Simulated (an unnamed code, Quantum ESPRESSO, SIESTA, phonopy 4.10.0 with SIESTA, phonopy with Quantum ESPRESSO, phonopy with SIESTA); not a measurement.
# NaBe (Pm-3m): converging finite-displacement phonons, part 2 of 3

Wanted: convergence of finite-displacement phonons of NaBe (Pm-3m).

Quantum ESPRESSO 7.5; DFT PBE, scalar-relativistic, plane waves, JTH PAW pseudopotentials (first level; the others are named where they enter).

So far, highest optical zone-centre mode (no LO-TO term) (cm⁻¹): step 5 (from forces to phonons, Quantum ESPRESSO PBE (own cell)) 309; step 7 (force constants by phonopy, cutoff 600 Ry) 343.

The structure was built from a prototype and need not be the compound's stable phase.

### Step 8. The two compared: Quantum ESPRESSO PBE JTH PAW 50 (own cell) and SIESTA PBE TZP, grid 600 Ry

Both runs label their modes, so like is set beside like.

Worked out from the results:

```yaml
root_mean_square_difference: 33.68 cm⁻¹
largest_difference: 33.68 cm⁻¹
```

Optical modes, paired by symmetry label. Frequencies side by side, by row:

```tsv
q (reciprocal lattice)	mode	Quantum ESPRESSO PBE JTH PAW 50 (own cell) (cm⁻¹)	SIESTA PBE TZP, grid 600 Ry (cm⁻¹)
0 0 0	4	309.3	342.9
0 0 0	5	309.3	342.9
0 0 0	6	309.3	342.9
```

The largest difference on the solved modes is 33.7 cm⁻¹, 11 % of the first level's highest frequency, on a mode that goes from 309 to 343 cm⁻¹.

### Step 9. Forces on displaced atoms, cutoff 80 Ry

Input file forces.py:

```python
import os
import numpy as np
from ase.io import read, write
from ase.units import Rydberg
from ase.calculators.siesta import Siesta
from ase.calculators.siesta.parameters import Species
from glob import glob

def calculator(label):
    return Siesta(label='siesta', directory=label, command='mpirun -n 4 siesta < PREFIX.fdf > PREFIX.out', xc='PBE', basis_set='TZP',
                  energy_shift=0.01 * Rydberg, mesh_cutoff=80 * Rydberg, spin='non-polarized', pseudo_path=os.path.abspath('pseudo'), symlink_pseudos=True,
                  species=[Species(symbol=e, basis_set='TZP', pseudopotential=e + '.psml') for e in ['Be', 'Na']],
                  fdf_arguments={'kgrid.MonkhorstPack': ['12 0 0 0.0', '0 12 0 0.0', '0 0 12 0.0'], 'SCF.DM.Tolerance': 1e-6, 'MaxSCFIterations': 200, 'SCF.MustConverge': True,
                                 'ElectronicTemperature': '0.1 eV', 'SCF.Mixer.Weight': 0.2, 'SCF.Mixer.History': 8, 'Diag.ParallelOverK': True, 'PAO.Polarization.NonPerturbative': True})

forces = []
for name in sorted(glob('POSCAR-*')):
    atoms = read(name, format='vasp')
    atoms.calc = calculator(name.replace('POSCAR', 'disp'))
    forces.append(atoms.get_forces())
    print(name, 'energy', round(atoms.get_potential_energy(), 6), 'eV  largest force', round(float(abs(forces[-1]).max()), 5), 'eV/A', flush=True)
np.save('forces.npy', np.array(forces))
```

Input file POSCAR:

```
Be Na
 1.0000000000000000
     3.3894103999999992    0.0000000000000000    0.0000000000000000
     0.0000000000000000    3.3894103999999992    0.0000000000000000
     0.0000000000000000    0.0000000000000000    3.3894103999999992
 Be  Na 
   1   1
Direct
  0.0000000000000000  0.0000000000000000  0.0000000000000000
  0.5000000000000000  0.5000000000000000  0.5000000000000000
```

Input file displace.py:

```python
import phonopy
from phonopy.interface.calculator import read_crystal_structure, write_supercells_with_displacements

cell, info = read_crystal_structure('POSCAR', interface_mode='vasp')
ph = phonopy.Phonopy(cell, supercell_matrix=[1, 1, 1], primitive_matrix='P')
ph.generate_displacements(distance=0.02)
write_supercells_with_displacements('vasp', ph.supercell, ph.supercells_with_displacements)
ph.save('phonopy_disp.yaml')
print(len(ph.supercells_with_displacements), 'displaced supercells of', len(ph.supercell), 'atoms')
```

Run with:

```bash
$ python displace.py
$ python forces.py
```

The program printed:

```text
POSCAR-001 energy -1620.265118 eV  largest force 0.69793 eV/A
POSCAR-002 energy -1620.249048 eV  largest force 0.63912 eV/A
```

The largest force components lie between 0.64 and 0.70 eV/Å. The forces don't sum to zero: up to 0.75 eV/Å is left over, a ripple of the grid that the frequencies inherit.

### Step 10. Force constants by phonopy, cutoff 80 Ry

Input file phonons.py:

```python
import numpy as np
import phonopy

ph = phonopy.load('phonopy_disp.yaml', produce_fc=False, is_nac=False)
f = np.load('forces.npy')
ph.forces = f - f.mean(axis=1, keepdims=True)
ph.produce_force_constants()
ph.symmetrize_force_constants()
ph.run_qpoints([[0, 0, 0]])
print('THz', np.round(ph.qpoints.frequencies[0], 3))
ph.set_irreps([0, 0, 0], degeneracy_tolerance=0.05)
ph.show_irreps()
```

Run with:

```bash
$ python phonons.py
```

The program printed:

```text
THz [-0.    -0.    -0.     4.755  4.755  4.755]

-------------------------------
  Irreducible representations
-------------------------------
q-point: [0. 0. 0.]
Point group: m-3m
Point group at q-point: m-3m

Original rotation matrices:

     1         2         3         4         5         6
 --------  --------  --------  --------  --------  --------
  1  0  0  -1  0  0   0 -1  0   0  1  0  -1  0  0   1  0  0
  0  1  0   0 -1  0   1  0  0  -1  0  0   0 -1  0   0  1  0
  0  0  1   0  0 -1   0  0  1   0  0 -1   0  0  1   0  0 -1

     7         8         9        10        11        12
 --------  --------  --------  --------  --------  --------
[...]
13        14        15        16        17        18
 --------  --------  --------  --------  --------  --------
[...]
37        38        39        40        41        42
[...]
43        44        45        46        47        48
[...]
Transformation matrix:

 1.000  0.000  0.000
 0.000  1.000  0.000
 0.000  0.000  1.000

[...]
C4        S4       C4^2       sgh       C2        sgd
[...]
C4^2       sgh       C2        sgd       C3        S6
[...]
C2        sgd       C3        S6        C4        S4
[...]
C3        S6        C2        sgd       C3        S6
[...]
C4        S4        C3        S6        C4        S4
[...]
C3        S6        C2        sgd       C3        S6
 --------  --------  --------  --------  --------  --------
[...]
C2        sgd       C3        S6        C4        S4
 --------  --------  --------  --------  --------  --------
[...]
0  0 -1   0  0  1   0  0 -1   0  0  1   0  0 -1   0  0  1
  0 -1  0   0  1  0  -1  0  0   1  0  0   0  1  0   0 -1  0

Character table:

  1 (  -0.000): T1u
    ( 3,   0.0) ( 3, 180.0) ( 1,   0.0) ( 1, 180.0) ( 1, 180.0) ( 1,   0.0)
    ( 1,   0.0) ( 1, 180.0) ( 1, 180.0) ( 1,   0.0) ( 1, 180.0) ( 1,   0.0)
    ( 1, 180.0) ( 1,   0.0) ( 1, 180.0) ( 1,   0.0) ( 0,   0.0) ( 0,   0.0)
[...]
4 (   4.755): T1u
[...]
( 0,   0.0) ( 0,   0.0) ( 1, 180.0) ( 1,   0.0) ( 0,   0.0) ( 0,   0.0)
    ( 1, 180.0) ( 1,   0.0) ( 0,   0.0) ( 0,   0.0) ( 1,   0.0) ( 1, 180.0)
```

The highest optical mode goes from 309 cm⁻¹ in the first run to 159 cm⁻¹ in the same cell.

### Step 11. The two compared: Quantum ESPRESSO PBE JTH PAW 50 (own cell) and SIESTA PBE TZP, grid 80 Ry

Worked out from the results:

```
root-mean-square difference : 150.7 cm⁻¹
largest difference          : 150.7 cm⁻¹
```

Optical modes, paired by symmetry label. Frequencies side by side, by row:

```tsv
q (reciprocal lattice)	mode	Quantum ESPRESSO PBE JTH PAW 50 (own cell) (cm⁻¹)	SIESTA PBE TZP, grid 80 Ry (cm⁻¹)
0 0 0	4	309.3	158.6
0 0 0	5	309.3	158.6
0 0 0	6	309.3	158.6
```

The largest difference on the solved modes is 150.7 cm⁻¹, 49 % of the first level's highest frequency, on a mode that goes from 309 to 159 cm⁻¹.

### Step 12. Displaced cells, cutoff 150 Ry

Changes to forces.py since step 9:

```diff
@@ -10,3 +10,3 @@
     return Siesta(label='siesta', directory=label, command='mpirun -n 4 siesta < PREFIX.fdf > PREFIX.out', xc='PBE', basis_set='TZP',
-                  energy_shift=0.01 * Rydberg, mesh_cutoff=80 * Rydberg, spin='non-polarized', pseudo_path=os.path.abspath('pseudo'), symlink_pseudos=True,
+                  energy_shift=0.01 * Rydberg, mesh_cutoff=150 * Rydberg, spin='non-polarized', pseudo_path=os.path.abspath('pseudo'), symlink_pseudos=True,
                   species=[Species(symbol=e, basis_set='TZP', pseudopotential=e + '.psml') for e in ['Be', 'Na']],
```

POSCAR is that of step 9.

displace.py is that of step 9.

Run with:

```bash
$ python displace.py
$ python forces.py
```

The program printed:

```text
POSCAR-001 energy -1620.168976 eV  largest force 0.09745 eV/A
POSCAR-002 energy -1620.167529 eV  largest force 0.19708 eV/A
```

The largest force components lie between 0.097 and 0.20 eV/Å. Moving one of two atoms equals moving the other the opposite way, so to first order the two forces should match; they don't, which points to a grid ripple or an electronic state that jumps, and the modes from them can't be trusted. The forces don't sum to zero: up to 0.15 eV/Å is left over, a ripple of the grid that the frequencies inherit.

### Step 13. From forces to phonons, cutoff 150 Ry

phonons.py is that of step 10.

Run with:

```bash
$ python phonons.py
```

The program printed:

```text
THz [-0.    -0.    -0.    13.656 13.656 13.656]

-------------------------------
  Irreducible representations
-------------------------------
q-point: [0. 0. 0.]
Point group: m-3m
Point group at q-point: m-3m

Original rotation matrices:

     1         2         3         4         5         6
 --------  --------  --------  --------  --------  --------
  1  0  0  -1  0  0   0 -1  0   0  1  0  -1  0  0   1  0  0
  0  1  0   0 -1  0   1  0  0  -1  0  0   0 -1  0   0  1  0
  0  0  1   0  0 -1   0  0  1   0  0 -1   0  0  1   0  0 -1

     7         8         9        10        11        12
 --------  --------  --------  --------  --------  --------
[...]
13        14        15        16        17        18
 --------  --------  --------  --------  --------  --------
[...]
37        38        39        40        41        42
[...]
43        44        45        46        47        48
[...]
Transformation matrix:

 1.000  0.000  0.000
 0.000  1.000  0.000
 0.000  0.000  1.000

[...]
C4        S4       C4^2       sgh       C2        sgd
[...]
C4^2       sgh       C2        sgd       C3        S6
[...]
C2        sgd       C3        S6        C4        S4
[...]
C3        S6        C2        sgd       C3        S6
[...]
C4        S4        C3        S6        C4        S4
[...]
C3        S6        C2        sgd       C3        S6
 --------  --------  --------  --------  --------  --------
[...]
C2        sgd       C3        S6        C4        S4
 --------  --------  --------  --------  --------  --------
[...]
0  0 -1   0  0  1   0  0 -1   0  0  1   0  0 -1   0  0  1
  0 -1  0   0  1  0  -1  0  0   1  0  0   0  1  0   0 -1  0

Character table:

  1 (   0.000): T1u
    ( 3,   0.0) ( 3, 180.0) ( 1,   0.0) ( 1, 180.0) ( 1, 180.0) ( 1,   0.0)
    ( 1,   0.0) ( 1, 180.0) ( 1, 180.0) ( 1,   0.0) ( 1, 180.0) ( 1,   0.0)
    ( 1, 180.0) ( 1,   0.0) ( 1, 180.0) ( 1,   0.0) ( 0,   0.0) ( 0,   0.0)
[...]
4 (  13.656): T1u
[...]
( 0,   0.0) ( 0,   0.0) ( 1, 180.0) ( 1,   0.0) ( 0,   0.0) ( 0,   0.0)
    ( 1, 180.0) ( 1,   0.0) ( 0,   0.0) ( 0,   0.0) ( 1,   0.0) ( 1, 180.0)
```

The highest optical mode goes from 309 cm⁻¹ in the first run to 456 cm⁻¹ in the same cell.

### Step 14. Side by side: Quantum ESPRESSO PBE JTH PAW 50 (own cell) and SIESTA PBE TZP, grid 150 Ry

Worked out from the results:

```
root-mean-square difference : 146.2 cm⁻¹
largest difference          : 146.2 cm⁻¹
```

Optical modes, paired by symmetry label. Frequencies side by side, by row:

```tsv
q (reciprocal lattice)	mode	Quantum ESPRESSO PBE JTH PAW 50 (own cell) (cm⁻¹)	SIESTA PBE TZP, grid 150 Ry (cm⁻¹)
0 0 0	4	309.3	455.5
0 0 0	5	309.3	455.5
0 0 0	6	309.3	455.5
```

The largest difference on the solved modes is 146.2 cm⁻¹, 47 % of the first level's highest frequency, on a mode that goes from 309 to 456 cm⁻¹.

### Step 15. Forces on displaced atoms, cutoff 250 Ry

Changes to forces.py since step 12:

```diff
@@ -10,3 +10,3 @@
     return Siesta(label='siesta', directory=label, command='mpirun -n 4 siesta < PREFIX.fdf > PREFIX.out', xc='PBE', basis_set='TZP',
-                  energy_shift=0.01 * Rydberg, mesh_cutoff=150 * Rydberg, spin='non-polarized', pseudo_path=os.path.abspath('pseudo'), symlink_pseudos=True,
+                  energy_shift=0.01 * Rydberg, mesh_cutoff=250 * Rydberg, spin='non-polarized', pseudo_path=os.path.abspath('pseudo'), symlink_pseudos=True,
                   species=[Species(symbol=e, basis_set='TZP', pseudopotential=e + '.psml') for e in ['Be', 'Na']],
```

POSCAR is that of step 12.

displace.py is that of step 12.

Run with:

```bash
$ python displace.py
$ python forces.py
```

The program printed:

```text
POSCAR-001 energy -1620.154069 eV  largest force 0.05821 eV/A
POSCAR-002 energy -1620.153027 eV  largest force 0.13256 eV/A
```

The largest force components lie between 0.058 and 0.13 eV/Å. Moving one of two atoms equals moving the other the opposite way, so to first order the two forces should match; they don't, which points to a grid ripple or an electronic state that jumps, and the modes from them can't be trusted. The forces don't sum to zero: up to 0.082 eV/Å is left over, a ripple of the grid that the frequencies inherit.

### Step 16. From forces to phonons, cutoff 250 Ry

phonons.py is that of step 13.

Run with:

```bash
$ python phonons.py
```

The program printed:

```text
THz [-0.    0.    0.   11.72 11.72 11.72]

-------------------------------
  Irreducible representations
-------------------------------
q-point: [0. 0. 0.]
Point group: m-3m
Point group at q-point: m-3m

Original rotation matrices:

     1         2         3         4         5         6
 --------  --------  --------  --------  --------  --------
  1  0  0  -1  0  0   0 -1  0   0  1  0  -1  0  0   1  0  0
  0  1  0   0 -1  0   1  0  0  -1  0  0   0 -1  0   0  1  0
  0  0  1   0  0 -1   0  0  1   0  0 -1   0  0  1   0  0 -1

     7         8         9        10        11        12
 --------  --------  --------  --------  --------  --------
[...]
13        14        15        16        17        18
 --------  --------  --------  --------  --------  --------
[...]
37        38        39        40        41        42
[...]
43        44        45        46        47        48
[...]
Transformation matrix:

 1.000  0.000  0.000
 0.000  1.000  0.000
 0.000  0.000  1.000

Rotation matrices after transformation matrix:

[...]
C4        S4       C4^2       sgh       C2        sgd
[...]
C4^2       sgh       C2        sgd       C3        S6
[...]
C2        sgd       C3        S6        C4        S4
[...]
C3        S6        C2        sgd       C3        S6
[...]
C4        S4        C3        S6        C4        S4
[...]
C3        S6        C2        sgd       C3        S6
 --------  --------  --------  --------  --------  --------
[...]
C2        sgd       C3        S6        C4        S4
 --------  --------  --------  --------  --------  --------
[...]
0  0 -1   0  0  1   0  0 -1   0  0  1   0  0 -1   0  0  1
  0 -1  0   0  1  0  -1  0  0   1  0  0   0  1  0   0 -1  0

Character table:

  1 (   0.000): T1u
    ( 3,   0.0) ( 3, 180.0) ( 1,   0.0) ( 1, 180.0) ( 1, 180.0) ( 1,   0.0)
    ( 1,   0.0) ( 1, 180.0) ( 1, 180.0) ( 1,   0.0) ( 1, 180.0) ( 1,   0.0)
    ( 1, 180.0) ( 1,   0.0) ( 1, 180.0) ( 1,   0.0) ( 0,   0.0) ( 0,   0.0)
[...]
4 (  11.720): T1u
[...]
( 0,   0.0) ( 0,   0.0) ( 1, 180.0) ( 1,   0.0) ( 0,   0.0) ( 0,   0.0)
    ( 1, 180.0) ( 1,   0.0) ( 0,   0.0) ( 0,   0.0) ( 1,   0.0) ( 1, 180.0)
```

The highest optical mode goes from 309 cm⁻¹ in the first run to 391 cm⁻¹ in the same cell.

### Step 17. Side by side: Quantum ESPRESSO PBE JTH PAW 50 (own cell) and SIESTA PBE TZP, grid 250 Ry

Worked out from the results:

```yaml
root_mean_square_difference: 81.67 cm⁻¹
largest_difference: 81.67 cm⁻¹
```

Optical modes, paired by symmetry label. Frequencies side by side, by row:

```tsv
q (reciprocal lattice)	mode	Quantum ESPRESSO PBE JTH PAW 50 (own cell) (cm⁻¹)	SIESTA PBE TZP, grid 250 Ry (cm⁻¹)
0 0 0	4	309.3	390.9
0 0 0	5	309.3	390.9
0 0 0	6	309.3	390.9
```

The largest difference on the solved modes is 81.7 cm⁻¹, 26 % of the first level's highest frequency, on a mode that goes from 309 to 391 cm⁻¹.

(Continued in part 3 of 3.)

[Host names and launcher messages were left out of these logs when they were recorded.]

[Logs are printed without paths, hosts, clocks, repeated set-up lines and the standing remarks that a program may print on its own settings, such as how far it seeks lower states.]

[Hosts, paths, dates, database ids (printed as entryN), source tags and the programs' standing remarks are cut or masked in the printed files.]
